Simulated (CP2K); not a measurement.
## NEXAFS of dimethylamine from linear-response TDDFT

Aim: the absorption lines of gas-phase dimethylamine (C K and N K edges), atom by atom, and how they depend on functional, basis and the core-level correction.

Method: linear-response TDDFT with core-valence separation, all-electron GAPW, in CP2K 2026.2.

**1. The structure**

Bond lengths: C1–N2 1.457 Å, N2–C3 1.457 Å, C1–H4 1.095 Å, C1–H5 1.095 Å, C1–H6 1.094 Å, N2–H7 1.020 Å, C3–H8 1.095 Å, C3–H9 1.094 Å, C3–H10 1.095 Å. Angles: C1–N2–C3 111.0°, C1–N2–H7 109.2°, C3–N2–H7 109.2°, N2–C1–H4 111.5°, N2–C1–H5 111.2°, N2–C1–H6 109.5°, H4–C1–H5 109.1°, H4–C1–H6 107.9°, H5–C1–H6 107.5°, N2–C3–H8 111.5°, N2–C3–H9 109.5°, N2–C3–H10 111.2°, H8–C3–H9 107.9°, H8–C3–H10 109.1°.

**2. Geometry**

The start structure is a rough guess, built from the bonding pattern.

Contents of run.inp:

```
&GLOBAL
  PROJECT mol
  RUN_TYPE GEO_OPT
  PRINT_LEVEL LOW
  PREFERRED_DIAG_LIBRARY SCALAPACK
&END GLOBAL
&MOTION
  &GEO_OPT
    OPTIMIZER BFGS
    MAX_ITER 60
    MAX_FORCE 6.0E-4
    MAX_DR 6.0E-3
    RMS_DR 3.0E-3
  &END GEO_OPT
&END MOTION
&FORCE_EVAL
  &DFT
    BASIS_SET_FILE_NAME BASIS_MOLOPT_UZH
    POTENTIAL_FILE_NAME POTENTIAL_UZH
    CHARGE 0
    &MGRID
      CUTOFF 320
      REL_CUTOFF 40
    &END MGRID
    &SCF
      EPS_SCF 1.0E-6
      MAX_SCF 60
    &END SCF
    &XC
      &XC_FUNCTIONAL PBE
      &END XC_FUNCTIONAL
    &END XC
  &END DFT
  &SUBSYS
    &CELL
      ABC 12 12 12
      PERIODIC XYZ
    &END CELL
    &TOPOLOGY
      &CENTER_COORDINATES
      &END CENTER_COORDINATES
    &END TOPOLOGY
    &COORD
      C     1.182800    0.198300    0.135700
      N    -0.007300    0.193500   -0.704200
      C    -1.201800   -0.069900    0.086600
      H     1.332300   -0.769300    0.626000
      H     1.125900    0.981600    0.898500
      H     2.063400    0.402900   -0.481000
      H     0.088600   -0.528500   -1.417800
      H    -1.152600   -1.048700    0.574900
      H    -2.080100   -0.063000   -0.566300
      H    -1.351200    0.703100    0.847500
    &END COORD
    &KIND C
      BASIS_SET TZV2P-MOLOPT-PBE-GTH-q4
      POTENTIAL GTH-PBE-q4
    &END KIND
    &KIND N
      BASIS_SET TZV2P-MOLOPT-PBE-GTH-q5
      POTENTIAL GTH-PBE-q5
    &END KIND
    &KIND H
      BASIS_SET TZV2P-MOLOPT-PBE-GTH-q1
      POTENTIAL GTH-PBE-q1
    &END KIND
  &END SUBSYS
&END FORCE_EVAL
```

On the command line:

```bash
> OMP_NUM_THREADS=2 cp2k.psmp -i run.inp -o run.out
```

Numbers of over 12 decimals in the logs are rounded to 6 here.

Output:

```text
 [... set-up and first SCF ...]
    13 DIIS/Diag.  0.81E-06    0.9     0.00000041       -25.4770357709 -2.63E-13
  *** SCF run converged in    13 steps ***
  Electronic density on regular grids:        -20.0000000000       -0.0000000000
  Core density on regular grids:               19.9999999986       -0.0000000014
  Total charge density on r-space grids:       -0.0000000014
  Total charge density g-space grids:          -0.0000000014
  Overlap energy of the core charge distribution:               1.78137e-06
[...]
Total charge density on r-space grids:       -0.0000000014
  Total charge density g-space grids:          -0.0000000014
  Overlap energy of the core charge distribution:               1.4398e-06
  Self energy of the core charge distribution:                -61.355066
  Core Hamiltonian energy:                                     19.236670
  Hartree energy:                                              25.193644
  Exchange-correlation energy:                                 -8.553811
  Total energy:                                               -25.478562
 ENERGY| Total FORCE_EVAL ( QS ) energy [hartree]            -25.478562
```

Run time: 1.9 min. Hardware: 2 threads of Arm Neoverse V2, shared host; peak memory 0.98 GiB.

The optimisation converged. Bond lengths (Å): C1–N2 1.460, N2–C3 1.460, C–H 1.098 to 1.111, N–H 1.020.

**3. C K edge, PBEh(45%), aug-cc-pVDZ**

One atom of each bonding pattern is excited: C1 (bonded to N and 3 H), counted 2 times.

Contents of run.inp:

```
&GLOBAL
  PROJECT mol
  RUN_TYPE ENERGY
  PRINT_LEVEL LOW
  PREFERRED_DIAG_LIBRARY SCALAPACK
&END GLOBAL
&FORCE_EVAL
  &DFT
    BASIS_SET_FILE_NAME EMSL_BASIS_SETS
    POTENTIAL_FILE_NAME POTENTIAL
    AUTO_BASIS RI_XAS MEDIUM
    CHARGE 0
    &MGRID
      CUTOFF 300
      REL_CUTOFF 50
      NGRIDS 5
    &END MGRID
    &QS
      METHOD GAPW
    &END QS
    &POISSON
      PERIODIC NONE
      PSOLVER WAVELET
    &END POISSON
    &SCF
      SCF_GUESS ATOMIC
      EPS_SCF 1.0E-07
      MAX_SCF 60
    &END SCF
    &XC
      &XC_FUNCTIONAL
        &HYB_GGA_XC_PBEH
          _BETA 0.45
        &END HYB_GGA_XC_PBEH
      &END XC_FUNCTIONAL
      &HF
        FRACTION 0.45
        &MEMORY
          MAX_MEMORY 3000
        &END MEMORY
      &END HF
    &END XC
    &XAS_TDP
      &DONOR_STATES
        DEFINE_EXCITED BY_INDEX
        ATOM_LIST 1
        STATE_TYPES 1s
        N_SEARCH 3
        LOCALIZE
      &END DONOR_STATES
      TAMM_DANCOFF T
      N_EXCITED 30
      GRID C 150 200
      &KERNEL
        RI_REGION 3
        &XC_FUNCTIONAL
          &HYB_GGA_XC_PBEH
            _BETA 0.45
          &END HYB_GGA_XC_PBEH
        &END XC_FUNCTIONAL
        &EXACT_EXCHANGE
          FRACTION 0.45
        &END EXACT_EXCHANGE
      &END KERNEL
    &END XAS_TDP
    &LOCALIZE
    &END LOCALIZE
  &END DFT
  &SUBSYS
    &CELL
      ABC 13 13 13
      PERIODIC NONE
    &END CELL
    &TOPOLOGY
      &CENTER_COORDINATES
      &END CENTER_COORDINATES
    &END TOPOLOGY
    &COORD
      C     1.204375    0.184794    0.135085
      N    -0.007484    0.202555   -0.678892
      C    -1.220581   -0.087859    0.079579
      H     1.372275   -0.765788    0.685035
      H     1.155399    0.993125    0.880519
      H     2.078733    0.374478   -0.502182
      H     0.085359   -0.460224   -1.448873
      H    -1.197751   -1.055276    0.625203
      H    -2.085034   -0.093103   -0.598109
      H    -1.385290    0.707298    0.822635
    &END COORD
    &KIND C
      BASIS_SET aug-cc-pVDZ
      POTENTIAL ALL
    &END KIND
    &KIND N
      BASIS_SET aug-cc-pVDZ
      POTENTIAL ALL
    &END KIND
    &KIND H
      BASIS_SET aug-cc-pVDZ
      POTENTIAL ALL
    &END KIND
  &END SUBSYS
&END FORCE_EVAL
```

Output:

```text
[banner, memory and clock lines left out]
 [... set-up lines ...]
 [... banner ...]
 TOTAL NUMBERS AND MAXIMUM NUMBERS
  Total number of            - Atomic kinds:                                   3
                             - Atoms:                                         10
                             - Shell sets:                                    59
                             - Shells:                                        62
                             - Primitive Cartesian functions:                100
                             - Cartesian basis functions:                    138
                             - Spherical basis functions:                    132
  Maximum angular momentum of the orbital basis functions:                     2
 SCF PARAMETERS         Density guess:                                    ATOMIC
                        max_scf:                                              60
                        max_scf_history:                                       0
                        max_diis:                                              4
                        eps_scf:                                        1.00E-07
                        eps_scf_history:                                0.00E+00
                        eps_diis:                                       1.00E-01
                        eps_eigval:                                     1.00E-05
                        level_shift [a.u.]:                             0.000000
                        Mixing method:                           DIRECT_P_MIXING
                        No outer SCF
 Extrapolation method: initial_guess
 Number of electrons:                                                         26
 Number of occupied orbitals:                                                 13
 Number of molecular orbitals:                                                13
 Number of orbital functions:                                                132
 Number of independent orbital functions:                                    132
 SCF WAVEFUNCTION OPTIMIZATION
  Step     Update method      Time    Convergence         Total energy    Change
     1 P_Mix/Diag. 0.40E+00    5.7     0.52344270      -135.6755147755 -1.36E+02
     2 P_Mix/Diag. 0.40E+00    2.0     0.31665322      -135.2880526210  3.87E-01
     3 P_Mix/Diag. 0.40E+00    2.0     0.19310052      -135.1360285452  1.52E-01
     4 P_Mix/Diag. 0.40E+00    2.0     0.11756837      -135.0760862996  5.99E-02
     5 P_Mix/Diag. 0.40E+00    2.0     0.07151036      -135.0517324830  2.44E-02
     6 DIIS/Diag.  0.43E-02    2.0     0.04455173      -135.0414161282  1.03E-02
     7 DIIS/Diag.  0.83E-03    2.0     0.00110091      -135.0322953644  9.12E-03
     8 DIIS/Diag.  0.57E-03    2.0     0.00013301      -135.0322961677 -8.03E-07
     9 DIIS/Diag.  0.19E-03    2.0     0.00022244      -135.0322963305 -1.63E-07
    10 DIIS/Diag.  0.10E-03    2.0     0.00015993      -135.0322963340 -3.48E-09
    11 DIIS/Diag.  0.74E-05    1.9     0.00000679      -135.0322963585 -2.45E-08
    12 DIIS/Diag.  0.44E-05    2.0     0.00000299      -135.0322963586 -1.29E-10
    13 DIIS/Diag.  0.10E-05    1.9     0.00000095      -135.0322963587 -3.53E-11
    14 DIIS/Diag.  0.95E-06    2.0     0.00000046      -135.0322963587 -1.45E-12
    15 DIIS/Diag.  0.23E-06    2.0     0.00000008      -135.0322963587 -4.83E-13
  *** SCF run converged in    15 steps ***
  Electronic density on regular grids:        -20.3405153919        5.6594846081
  Core density on regular grids:               26.0000000000       -0.0000000000
  Hard and soft densities (Lebedev):         -132.0032689415     -126.3437841865
  Total Rho_soft + Rho1_hard - Rho1_soft      -26.0000001470
  Total charge density (r-space):              -0.0000001470
  Total Rho_soft + Rho0_soft (g-space):        -0.0000001925
  Overlap energy of the core charge distribution:               3.94364e-06
  Self energy of the core charge distribution:               -115.898388
  Core Hamiltonian energy:                                    -18.523517
  Hartree energy:                                              44.080928
  Exchange-correlation energy:                                 -5.174309
  Hartree-Fock Exchange energy:                                -8.748177
  GAPW| Exc from hard and soft atomic rho1:                    -6.298103
  GAPW| local Eh = 1 center integrals:                        -24.470735
  Total energy:                                              -135.032296
  !===========================================================================!
  !                              XAS TDP                                      !
  !    Starting TDDFPT driven X-rays absorption spectroscopy calculations     !
  !===========================================================================!
  # Create and initialize the XAS_TDP environment
 LOCALIZE| The spread relative to a set of orbitals is computed
 LOCALIZE| Orbitals to be localized: Those with index between          1 and        3
 LOCALIZE| Spread defined by the Berry phase operator
 LOCALIZE| Optimal unitary transformation generated by Jacobi algorithm
  XAS_TDP| Reference calculation: Restricted Closed-Shell Kohn-Sham
  XAS_TDP| Tamm-Dancoff Approximation (TDA): On
  XAS_TDP| Transition Dipole Representation: VELOCITY
  XAS_TDP| EPS_PGF_XAS: 1.0E-05 (= EPS_PGF_ORB)
  XAS_TDP| EPS_FILTER: 1.0E-10
  XAS_TDP| Radial Grid(s) Info: Kind,  na,  nr
                                   C, 150, 200
  XAS_TDP| RI Region's Radius:  3.00 Ang
  XAS_TDP| XC Kernel Functional(s) used for the kernel:
 [... set-up lines ...]
  XAS_TDP| Exact Exchange Kernel: Yes
  EXACT_EXCHANGE| Scale: 0.450
  EXACT_EXCHANGE| Potential : Coulomb
  EXACT_EXCHANGE| EPS_SCREENING: 1.0E-08
  XAS_TDP| Overlap matrix occupation:  1.00
  # Localizing core orbitals for better identification
    Spread Functional     sum_in -w_i ln(|z_in|^2)    sum_in w_i(1-|z_in|^2)
                          sum_in w_i(1-|z_in|^2)/n
    Initial Spread (Berry) :                 3.5810505767        3.4054612594
                                             1.1351537531
    Localization by iterative Jacobi rotation
    Localization  for spin   1 converged in      2 iterations
    Spread Functional     sum_in -w_i ln(|z_in|^2)    sum_in w_i(1-|z_in|^2)
                          sum_in w_i(1-|z_in|^2)/n
    Total Spread (Berry) :                   0.2677019430        0.2674361718
                                             0.0891453906
  # Diagonalize localized MOs wrt the KS matrix in the subspace of each excited
    atom for better donor state identification.
  # Assign the relevant subset of the    3  lowest energy MOs to excited atoms
                    Associated    Associated        Distance to   MO spread (Ang^2)
  Spin  MO index    atom index     atom kind    MO center (Ang)   -w_i ln(|z_ij|^2)
     1         3             1             C          3.333E-05           2.756E-02
  # Integrating the xc kernel on the atomic grids ...
      Excited atom, natoms in RI_REGION:
                 1                    9
  # Computing the RI 3-center Coulomb integrals ...
  # Computing the RI 3-center Exchange integrals for batch    1(/   1) of 1 atoms of kind: C
  # Start of calculations for donor state of type 1s for atom   1 of kind C
    The following localized MO(s) have been associated with the donor state(s)
    based on the overlap with the components of a minimal STO basis:
                                             Spin   MO index     overlap(sum)
                                                1          3          0.99446
    The next best overlap for spin 1 is 0.00000 for MO with index    1
    Mulliken population analysis retricted to the associated MO(s) yields:
                                                  Spin  MO index     charge
                                                     1         3      0.995
    Calculations done:
    First singlet XAS excitation energy (eV):                284.091236
  !===========================================================================!
  !     End of TDDFPT driven X-rays absorption spectroscopy calculations      !
  !===========================================================================!
 ENERGY| Total FORCE_EVAL ( QS ) energy [hartree]           -135.032296
```

Elapsed: 38 s, on 2 threads; peak memory 1.4 GiB.

132 basis functions. The leading line of an atom is its first one with 35 % of the strongest within 2.5 eV of its lowest line over the strength cut. The first lines with a strength over 0.0015, states within 0.01 eV together:

| atom | energy (eV) | states | strength, one atom |
| --- | --- | --- | --- |
| C1 (bonded to N and 3 H), 2 alike | 284.09 | 1 | 0.0089 |
|  | 284.84 | 1 | 0.0129 |
|  | 285.00 | 1 | 0.0182 |
|  | 285.13 | 1 | 0.0101 |
|  | 285.69 | 1 | 0.0057 |
|  | 286.11 | 1 | 0.0066 |
|  | 286.39 | 1 | 0.0044 |

On this uncorrected scale the thresholds (GW2X ionisation energy less its shift, from the run below) lie at C1 286.2 eV; lines above them are discretised continuum.

Broadened with Gaussians of full width 0.5 eV, alike atoms added (oscillator strength per eV; rows of zeros left out):

| E (eV) | sum |
| --- | --- |
| 283.50 | 0.001 |
| 283.75 | 0.009 |
| 284.00 | 0.030 |
| 284.25 | 0.026 |
| 284.50 | 0.023 |
| 284.75 | 0.086 |
| 285.00 | 0.136 |
| 285.25 | 0.077 |
| 285.50 | 0.028 |
| 285.75 | 0.027 |
| 286.00 | 0.033 |
| 286.25 | 0.038 |
| 286.50 | 0.034 |
| 286.75 | 0.026 |
| 287.00 | 0.046 |
| 287.25 | 0.109 |
| 287.50 | 0.112 |
| 287.75 | 0.051 |
| 288.00 | 0.038 |
| 288.25 | 0.067 |
| 288.50 | 0.069 |
| 288.75 | 0.032 |
| 289.00 | 0.017 |
| 289.25 | 0.034 |
| 289.50 | 0.030 |
| 289.75 | 0.012 |
| 290.00 | 0.003 |
| 290.25 | 0.003 |
| 290.50 | 0.014 |
| 290.75 | 0.024 |
| 291.00 | 0.014 |
| 291.25 | 0.008 |
| 291.50 | 0.016 |
| 291.75 | 0.017 |
| 292.00 | 0.007 |
| 292.25 | 0.001 |
| 292.50 | 0.001 |
| 292.75 | 0.009 |
| 293.00 | 0.032 |
| 293.25 | 0.052 |

**4. GW2X correction, C K edge**

Changed: GW2X switched on. The orbitals of the earlier run with this functional and basis are copied in, so most of the SCF is skipped.

run.inp: that of step 3 with these lines changed.

```diff
@@ -25,3 +25,3 @@
     &SCF
-      SCF_GUESS ATOMIC
+      SCF_GUESS RESTART
       EPS_SCF 1.0E-07
@@ -64,2 +64,4 @@
       &END KERNEL
+      &GW2X
+      &END GW2X
     &END XAS_TDP
```

Output:

```text
 [... SCF ...]
 Total energy:                                              -135.032296
 [...]
  # Start of calculations for donor state of type 1s for atom   1 of kind C
    The following localized MO(s) have been associated with the donor state(s)
    based on the overlap with the components of a minimal STO basis:
                                             Spin   MO index     overlap(sum)
                                                1          3          0.99446
    The next best overlap for spin 1 is 0.00000 for MO with index    1
    Mulliken population analysis retricted to the associated MO(s) yields:
                                                  Spin  MO index     charge
                                                     1         3      0.995
    - GW2X correction for donor MO with spin  1 and MO index    3:
                             iteration                convergence (eV)
                                     1                       11.315180
                                     2                        1.311936
                                     3                        0.008576
      Final GW2X shift for this donor MO (eV):   6.449392
    Calculations done:
    First singlet XAS excitation energy (eV):                290.540632
    Ionization potentials for XPS (GW2X):                    292.649796
  !===========================================================================!
  !     End of TDDFPT driven X-rays absorption spectroscopy calculations      !
  !===========================================================================!
 ENERGY| Total FORCE_EVAL ( QS ) energy [hartree]           -134.252100
```

Elapsed: 12 s, on 2 threads; peak memory 1.4 GiB.

The closing ENERGY line (-134.252 Ha) differs from the SCF total energy (-135.032 Ha); it is printed after the GW2X step and isn't used here.

Against PBEh(45%) in aug-cc-pVDZ, the leading line moves by +6.45 eV, to 290.54 eV.

| atom | GW2X shift (eV) | core ionisation energy (eV) | leading line (eV) | term value (eV) |
| --- | --- | --- | --- | --- |
| C1 | 6.45 | 292.65 | 290.54 | 2.11 |

**5. N K edge, PBEh(45%), aug-cc-pVDZ**

One atom of each bonding pattern is excited: N2 (bonded to 2 C and H).

run.inp: that of step 4 with these lines changed.

```diff
@@ -45,3 +45,3 @@
         DEFINE_EXCITED BY_INDEX
-        ATOM_LIST 1
+        ATOM_LIST 2
         STATE_TYPES 1s
@@ -52,3 +52,3 @@
       N_EXCITED 30
-      GRID C 150 200
+      GRID N 150 200
       &KERNEL
@@ -64,4 +64,2 @@
       &END KERNEL
-      &GW2X
-      &END GW2X
     &END XAS_TDP
```

Output:

```text
 [... SCF ...]
 Total energy:                                              -135.032296
 [...]
  # Start of calculations for donor state of type 1s for atom   2 of kind N
    The following localized MO(s) have been associated with the donor state(s)
    based on the overlap with the components of a minimal STO basis:
                                             Spin   MO index     overlap(sum)
                                                1          1          0.99547
    The next best overlap for spin 1 is 0.00000 for MO with index    1
    Mulliken population analysis retricted to the associated MO(s) yields:
                                                  Spin  MO index     charge
                                                     1         1      0.996
    Calculations done:
    First singlet XAS excitation energy (eV):                397.709970
  !===========================================================================!
  !     End of TDDFPT driven X-rays absorption spectroscopy calculations      !
  !===========================================================================!
 ENERGY| Total FORCE_EVAL ( QS ) energy [hartree]           -135.032296
```

Elapsed: 10 s, on 2 threads; peak memory 1.4 GiB.

132 basis functions. The leading line of an atom is its first one with 35 % of the strongest within 2.5 eV of its lowest line over the strength cut. The first lines with a strength over 0.0015, states within 0.01 eV together:

| atom | energy (eV) | states | strength, one atom |
| --- | --- | --- | --- |
| N2 (bonded to 2 C and H) | 397.71 | 1 | 0.0119 |
|  | 398.81 | 1 | 0.0027 |
|  | 399.06 | 1 | 0.0050 |
|  | 399.55 | 1 | 0.0036 |
|  | 399.96 | 1 | 0.0076 |
|  | 400.10 | 1 | 0.0121 |
|  | 400.76 | 1 | 0.0026 |

On this uncorrected scale the thresholds (GW2X ionisation energy less its shift, from the run below) lie at N2 400.0 eV; lines above them are discretised continuum.

Broadened with Gaussians of full width 0.5 eV, alike atoms added (oscillator strength per eV; rows of zeros left out):

| E (eV) | sum |
| --- | --- |
| 397.25 | 0.002 |
| 397.50 | 0.014 |
| 397.75 | 0.022 |
| 398.00 | 0.009 |
| 398.25 | 0.001 |
| 398.50 | 0.002 |
| 398.75 | 0.008 |
| 399.00 | 0.013 |
| 399.25 | 0.011 |
| 399.50 | 0.011 |
| 399.75 | 0.019 |
| 400.00 | 0.035 |
| 400.25 | 0.023 |
| 400.50 | 0.008 |
| 400.75 | 0.020 |
| 401.00 | 0.062 |
| 401.25 | 0.074 |
| 401.50 | 0.039 |
| 401.75 | 0.013 |
| 402.00 | 0.006 |
| 402.25 | 0.013 |
| 402.50 | 0.017 |
| 402.75 | 0.016 |
| 403.00 | 0.016 |
| 403.25 | 0.023 |
| 403.50 | 0.037 |
| 403.75 | 0.020 |
| 404.00 | 0.003 |
| 404.25 | 0.001 |
| 404.50 | 0.001 |
| 404.75 | 0.003 |
| 405.00 | 0.002 |
| 405.25 | 0.001 |
| 405.75 | 0.002 |
| 406.00 | 0.002 |
| 406.25 | 0.001 |
| 406.50 | 0.009 |
| 406.75 | 0.032 |
| 407.00 | 0.030 |
| 407.25 | 0.007 |

[end of part 1 of 2]

[Banner, clock and machine lines of the logs are left out without a mark of their own.]

[Logs are printed without paths, hosts, clocks, repeated set-up lines and the standing remarks that a program may print on its own settings, such as how far it seeks lower states.]

[Hosts, paths, dates, database ids (printed as entryN), source tags and the programs' standing remarks are cut or masked in the printed files.]
